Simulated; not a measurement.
## Random alloy of the diamond Si-Ge line, x = 0.5 (64 atoms) under strain

How stiff is random alloy of the diamond Si-Ge line, x = 0.5 (64 atoms), and how do its levels respond to strain?

Main program and level: unnamed code; Kohn-Sham DFT, PBE, PAW (set soft_2), plane waves.

**1. Set-up**

The cell holds 64 atoms: 32 Si and 32 Ge. Its edges and angles: a = 11.229 Å, b = 11.229 Å, c = 11.229 Å, α = 90.0°, β = 90.0°, γ = 90.0°. It derives from Si (diamond Si-Ge) and Ge, repeated 2×2×2. Diamond Si-Ge: 64 atoms, 32 of 64 Si sites given to Ge at random, cell and internal coordinates interpolated linearly between the end members (Vegard's rule); not relaxed, displaced by a Gaussian of 0.02 Å. Lattice constants are starting values near those of PBE.

Limits known from the start: Sampling is at Γ alone.

**2. Single point at the start**

A single point comes first, to see the forces before anything moves.

Input file input.yaml:

```yaml
crystal:
  lattice:
    - [11.229, 0.0, 0.0]
    - [0.0, 11.229, 0.0]
    - [0.0, 0.0, 11.229]
  atoms:
    - { symbol: Si, position: [0.99926, 0.9999, 0.9962] }
    - { symbol: Si, position: [0.12792, 0.12181, 0.1235] }
    - { symbol: Ge, position: [0.0009, 0.24778, 0.24812] }
    - { symbol: Si, position: [0.12338, 0.37598, 0.37908] }
    - { symbol: Si, position: [0.25007, 0.99801, 0.25096] }
    - { symbol: Ge, position: [0.37394, 0.12497, 0.37709] }
    - { symbol: Si, position: [0.24867, 0.25002, 0.99844] }
    - { symbol: Si, position: [0.37472, 0.37546, 0.12324] }
    - { symbol: Si, position: [0.9994, 0.99958, 0.49886] }
    - { symbol: Ge, position: [0.12288, 0.12247, 0.62473] }
    - { symbol: Ge, position: [0.99952, 0.25397, 0.74566] }
    - { symbol: Ge, position: [0.1252, 0.37566, 0.87742] }
    - { symbol: Ge, position: [0.25089, 0.9985, 0.75] }
    - { symbol: Si, position: [0.37597, 0.12444, 0.87637] }
    - { symbol: Ge, position: [0.24667, 0.25308, 0.50261] }
    - { symbol: Ge, position: [0.3744, 0.37609, 0.62509] }
    - { symbol: Ge, position: [0.99852, 0.50016, 0.00178] }
    - { symbol: Si, position: [0.12432, 0.62433, 0.12487] }
    - { symbol: Ge, position: [0.00077, 0.75228, 0.24887] }
    - { symbol: Ge, position: [0.12591, 0.87538, 0.37169] }
    - { symbol: Si, position: [0.24925, 0.49976, 0.24993] }
    - { symbol: Ge, position: [0.37558, 0.62137, 0.37508] }
    - { symbol: Ge, position: [0.24879, 0.74744, 0.00093] }
    - { symbol: Ge, position: [0.37631, 0.87384, 0.1265] }
    - { symbol: Ge, position: [0.99932, 0.50012, 0.49804] }
    - { symbol: Si, position: [0.12782, 0.62026, 0.62484] }
    - { symbol: Ge, position: [0.00124, 0.74638, 0.74966] }
    - { symbol: Si, position: [0.12486, 0.87647, 0.87722] }
    - { symbol: Si, position: [0.24928, 0.49753, 0.75244] }
    - { symbol: Ge, position: [0.37717, 0.62418, 0.87562] }
    - { symbol: Si, position: [0.25068, 0.75101, 0.50036] }
    - { symbol: Ge, position: [0.37751, 0.8719, 0.62685] }
    - { symbol: Si, position: [0.50068, 0.99961, 0.00209] }
    - { symbol: Si, position: [0.62083, 0.12707, 0.12569] }
    - { symbol: Ge, position: [0.49798, 0.25077, 0.24946] }
    - { symbol: Ge, position: [0.6296, 0.37827, 0.37578] }
    - { symbol: Si, position: [0.74872, 0.99896, 0.24942] }
    - { symbol: Ge, position: [0.874, 0.12339, 0.37395] }
    - { symbol: Si, position: [0.74951, 0.24908, 0.99876] }
    - { symbol: Ge, position: [0.87335, 0.37954, 0.12238] }
    - { symbol: Si, position: [0.49818, 0.00077, 0.49942] }
    - { symbol: Si, position: [0.62575, 0.12642, 0.62725] }
    - { symbol: Ge, position: [0.50134, 0.24823, 0.75198] }
    - { symbol: Ge, position: [0.62186, 0.3748, 0.87411] }
    - { symbol: Si, position: [0.74811, 0.00105, 0.74967] }
    - { symbol: Si, position: [0.87682, 0.12236, 0.87651] }
    - { symbol: Si, position: [0.75089, 0.25023, 0.49747] }
    - { symbol: Si, position: [0.87455, 0.37225, 0.62129] }
    - { symbol: Si, position: [0.50584, 0.50173, 0.00319] }
    - { symbol: Ge, position: [0.62424, 0.62624, 0.12624] }
    - { symbol: Ge, position: [0.50107, 0.75001, 0.24959] }
    - { symbol: Ge, position: [0.62131, 0.87609, 0.37575] }
    - { symbol: Si, position: [0.75199, 0.49951, 0.2531] }
    - { symbol: Si, position: [0.8742, 0.62276, 0.37667] }
    - { symbol: Ge, position: [0.74917, 0.74777, 0.00022] }
    - { symbol: Si, position: [0.87635, 0.87543, 0.12589] }
    - { symbol: Si, position: [0.50732, 0.50146, 0.50273] }
    - { symbol: Si, position: [0.62146, 0.62565, 0.62638] }
    - { symbol: Si, position: [0.49935, 0.74844, 0.75071] }
    - { symbol: Ge, position: [0.62444, 0.87394, 0.87705] }
    - { symbol: Ge, position: [0.75238, 0.50054, 0.74919] }
    - { symbol: Ge, position: [0.87592, 0.62648, 0.87612] }
    - { symbol: Ge, position: [0.74741, 0.7494, 0.50064] }
    - { symbol: Si, position: [0.87611, 0.87671, 0.62635] }
kpoints:
  mp_grid: { grid: [1, 1, 1] }
hamiltonian:
  xc: pbe
scf:
  occupations: { method: fixed }
output:
  forces: true
```

On the command line:

```
dft run input.yaml --threads 4 --pin off --max-ram 8192MiB --backend cpu --events-out ev --progress --plain --runs-dir out
```

Numbers of over 12 decimals in the logs are rounded to 6 here.

What it wrote:

```text
[...]
Pseudopotentials: kind: paw
Pseudopotential: Si, paw, valence charge 4, recommended cutoff 420 eV (normal), Si.paw
Pseudopotential: Ge, paw, valence charge 14, recommended cutoff 420 eV (normal), Ge.paw
[... 5 lines on functional and potentials left out ...]
Crystal: 64 atoms, lattice volume = 1415.870 Å³
Basis set: ecut = 420 eV, 27633 PW (Γ), exchange–correlation on 160×160×160 points (8 copies of the dense FFT grid, shifted against one another)
Bands: 352, of which v1, the nominal top of the filled ones, is band 288 counted from 1 (287 counted from 0)
Symmetry: 1 space group operations
Space group: P1 (ITA 1), of the structure as read, at distance tolerance 1.1e-4 Å
k-points: 1
[... 5 lines on functional and potentials left out ...]
Initial density: superposition of atomic densities (neutral atoms: chi_scale 0, normalization atom), corrected by the library's trained network
Initial wavefunctions: pseudopotential atomic-orbital guess
[...]
SCF iter   1: F=—  HF=-157775.777544 eV  |F-HF|=—  |Δ(HF+E_count)|=         —  Δρ=1.97e-3  dr2=6.35e-2  ethr=1.77e-3  ⟨swp⟩=5.0  Hψ=1067  notcnv=0  defer=59
preconditioner: auto → Resta (q_TF=auto, 2.349 Å⁻¹)  ε∞=4.9  [insulator: Δε(μ)=0.462 eV  Ē_g=7.983 eV  n_scr=304 (ndim 8)  ℏωp=15.8 eV  f_vac=0.008  ε∞_Penn≈4.9]
[...]
SCF iter   7: F=—  HF=-157775.752352 eV  |F-HF|=—  |Δ(HF+E_count)|=   3.49e-6  Δρ=5.08e-6  dr2=3.49e-7  ethr=6.18e-10  ⟨swp⟩=2.0  Hψ=585  notcnv=0  defer=55
SCF iter   8: F=-157775.752353 eV  HF=-157775.752353 eV  |F-HF|=3.20e-8  |Δ(HF+E_count)|=   1.83e-7  Δρ=1.62e-6  dr2=3.96e-8  ethr=1.74e-11  ⟨swp⟩=4.0  Hψ=1210  notcnv=0
SCF 1 converged in 8 iterations: F = -157775.752353 eV  dr2 = 3.96e-8
[...]
SCF converged after 8 iterations
Free energy (F): -157775.752353 eV
Harris-Foulkes:  -157775.752353 eV  (|F-HF|=3.20e-8)
Internal energy: -157775.752353 eV  (E = F + TS)
E sigma→0 (E₀):  -157775.752353 eV
Fermi energy:    7.121729 eV
--- Per-component energies (eV) ---
[...]
Σ components = -157775.752353   (vs F -157775.752353, Δ=0.00e0)
--- Forces (eV/Å), atoms counted from 1 ---
  atom   1  Si     0.21253004    -0.12407638     0.62291630
  atom   2  Si    -0.03916015    -0.07314855    -0.20572625
  atom   3  Ge     0.42066269     0.32556768    -0.01577673
  atom   4  Si     0.27236299     0.01972130    -1.01038366
[...]
atom  64  Si    -0.16730884     0.11313843    -0.13958651
  max |Σ_I F_I| component: 6.46e-6 eV/Å
```

It took 13 s on 4 threads of Arm Neoverse V1, shared host; peak memory 1.6 GiB.

The r.m.s. force at the start is 0.35 eV/Å.

**3. Cell and atoms relaxed**

Cell and atoms are freed together, to release stress as well as forces.

Input file input.yaml:

```yaml
crystal:
  lattice:
    - [11.229, 0.0, 0.0]
    - [0.0, 11.229, 0.0]
    - [0.0, 0.0, 11.229]
  atoms:
    [... the 64 atom lines of step 2 ...]
kpoints:
  mp_grid: { grid: [1, 1, 1] }
hamiltonian:
  xc: pbe
scf:
  occupations: { method: fixed }
output:
  forces: true
relax:
  f_tol: 0.05
  max_steps: 150
  cell: {}
```

What it wrote:

```text
[...]
Crystal: 64 atoms, lattice volume = 1415.870 Å³
Basis set: ecut = 420 eV, 27633 PW (Γ), exchange–correlation on 160×160×160 points (8 copies of the dense FFT grid, shifted against one another)
Bands: 352, of which v1, the nominal top of the filled ones, is band 288 counted from 1 (287 counted from 0)
Symmetry: 1 space group operations
[...]
k-points: 1
[...]
SCF iter   1: F=—  HF=-157775.777545 eV  |F-HF|=—  |Δ(HF+E_count)|=         —  Δρ=1.97e-3  dr2=6.35e-2  ethr=1.77e-3  ⟨swp⟩=5.0  Hψ=1067  notcnv=0  defer=59
[...]
SCF iter   8: F=-157775.752353 eV  HF=-157775.752353 eV  |F-HF|=3.22e-8  |Δ(HF+E_count)|=   1.83e-7  Δρ=1.62e-6  dr2=3.96e-8  ethr=1.74e-11  ⟨swp⟩=4.0  Hψ=1210  notcnv=0
SCF 1 converged in 8 iterations: F = -157775.752353 eV  dr2 = 3.96e-8
[...]
relax step   1: F+E_penalty+E_count = -157775.75235259 eV  Δ(F+E_penalty+E_count) = +0.000e0 eV  max|allowed force component| = 1.010e0 eV/Å  Δτ_max = 0.0000 Å  P = -0.068 GPa  Ω = 1415.870 Å³  (8 SCF iters, dr2 threshold 1.00e-7 eV, accepted)
[...]
relax step   2: F+E_penalty+E_count = -157776.65390827 eV  Δ(F+E_penalty+E_count) = -9.016e-1 eV  max|allowed force component| = 1.640e-1 eV/Å  Δτ_max = 0.1145 Å  P = +0.003 GPa  Ω = 1412.201 Å³  energy of the carried Pulay correction = +5.269e-4 eV  (7 SCF iters, dr2 threshold 6.40e-6 eV, accepted)
[...]
relax step   3: F+E_penalty+E_count = -157776.68472418 eV  Δ(F+E_penalty+E_count) = -3.082e-2 eV  max|allowed force component| = 1.381e-2 eV/Å  Δτ_max = 0.0228 Å  P = +0.001 GPa  Ω = 1412.324 Å³  energy of the carried Pulay correction = +5.093e-4 eV  (6 SCF iters, dr2 threshold 1.68e-6 eV, accepted)
[...]
relax step   4: F+E_penalty+E_count = -157776.68550761 eV  Δ(F+E_penalty+E_count) = -7.834e-4 eV  max|allowed force component| = 1.555e-3 eV/Å  Δτ_max = 0.0034 Å  P = +0.001 GPa  Ω = 1412.318 Å³  energy of the carried Pulay correction = +5.101e-4 eV  (6 SCF iters, dr2 threshold 2.10e-8 eV, accepted)
[...]
relax step   5: F+E_penalty+E_count = -157776.68540178 eV  Δ(F+E_penalty+E_count) = +1.058e-4 eV  max|allowed force component| = 1.546e-3 eV/Å  Δτ_max = 0.0000 Å  P = +0.001 GPa  Ω = 1412.318 Å³  stress off target by 2.78e-3 GPa  SCF on the basis re-selected at this cell (its energy is not comparable with the rows above)  (5 SCF iters)
basis re-selected at this cell: Δ(F+E_penalty+E_count) = +1.058e-4 eV, ΔP = -0.000 GPa vs the last step (what re-selecting the basis moved, of the pressure what is left beyond the Pulay correction that the steps carried, after the strain that the cell walked since its last selection, [...]
SCF converged after 5 iterations
Free energy (F): -157776.685402 eV
[...]
Internal energy: -157776.685402 eV  (E = F + TS)
E sigma→0 (E₀):  -157776.685402 eV
Fermi energy:    7.117964 eV
[...]
--- Forces (eV/Å), atoms counted from 1 ---
  atom   1  Si     0.00029320    -0.00029464    -0.00059630
  atom   2  Si    -0.00085294    -0.00046499     0.00093543
  atom   3  Ge     0.00003899     0.00091028    -0.00039793
  atom   4  Si    -0.00027628    -0.00059937     0.00089623
  atom   5  Si     0.00038569     0.00030000    -0.00146901
  atom   6  Ge    -0.00006683     0.00043622     0.00032879
  atom   7  Si     0.00024467     0.00052345     0.00022337
  atom   8  Si    -0.00017459     0.00049360     0.00016247
  atom   9  Si     0.00054410     0.00005614    -0.00090893
  atom  10  Ge    -0.00053153    -0.00004738     0.00040102
  atom  11  Ge     0.00039792    -0.00007641    -0.00016360
  atom  12  Ge     0.00069313    -0.00049519    -0.00030591
  atom  13  Ge     0.00010055    -0.00004051    -0.00101316
  atom  14  Si     0.00024420     0.00063979     0.00023339
[...]
atom  63  Ge     0.00036455     0.00083281    -0.00096287
  atom  64  Si     0.00108430     0.00057708    -0.00007429
  max |Σ_I F_I| component: 1.36e-7 eV/Å
--- Stress (GPa, compression-positive) ---
        0.000523       0.002144      -0.000367
        0.002144       0.000588      -0.000139
       -0.000367      -0.000139       0.001160
  P = ⅓ Tr σ = 0.0008 GPa (0.008 kbar)
--- Relaxed structure (4 steps of the walk, 4 accepted, 1 SCFs on fresh bases) ---
  F+E_penalty+E_count = -157776.68540178 eV   max|allowed force component| = 1.546e-3 eV/Å   (the final SCF, on the basis selected at the relaxed cell)
  cell:  # Å, volume = 1412.3176 Å³
    - [11.221392, -0.00231182, -0.00211205]
    - [-0.00231182, 11.217314, -0.00111944]
    - [-0.00211205, -0.00111944, 11.220101]
  atoms:
    - { symbol: Si, position: [0.999524, 1.001061, 1.000700] }
    - { symbol: Si, position: [0.127104, 0.123079, 0.122703] }
    - { symbol: Ge, position: [0.00400806, 0.247984, 0.250025] }
    - { symbol: Si, position: [0.126468, 0.376862, 0.371473] }
[...]
- { symbol: Si, position: [0.875119, 0.878034, 0.625685] }
```

It took 56 s on 4 threads; peak memory 1.6 GiB.

The relaxation converged after 4 steps, with a largest force component of 0.0015 eV/Å.

[end of part 1 of 3]

[Logs are printed without paths, hosts, clocks, repeated set-up lines and the standing remarks that a program may print on its own settings, such as how far it seeks lower states.]

[Hosts, paths, dates, database ids (printed as entryN), source tags and the programs' standing remarks are cut or masked in the printed files.]
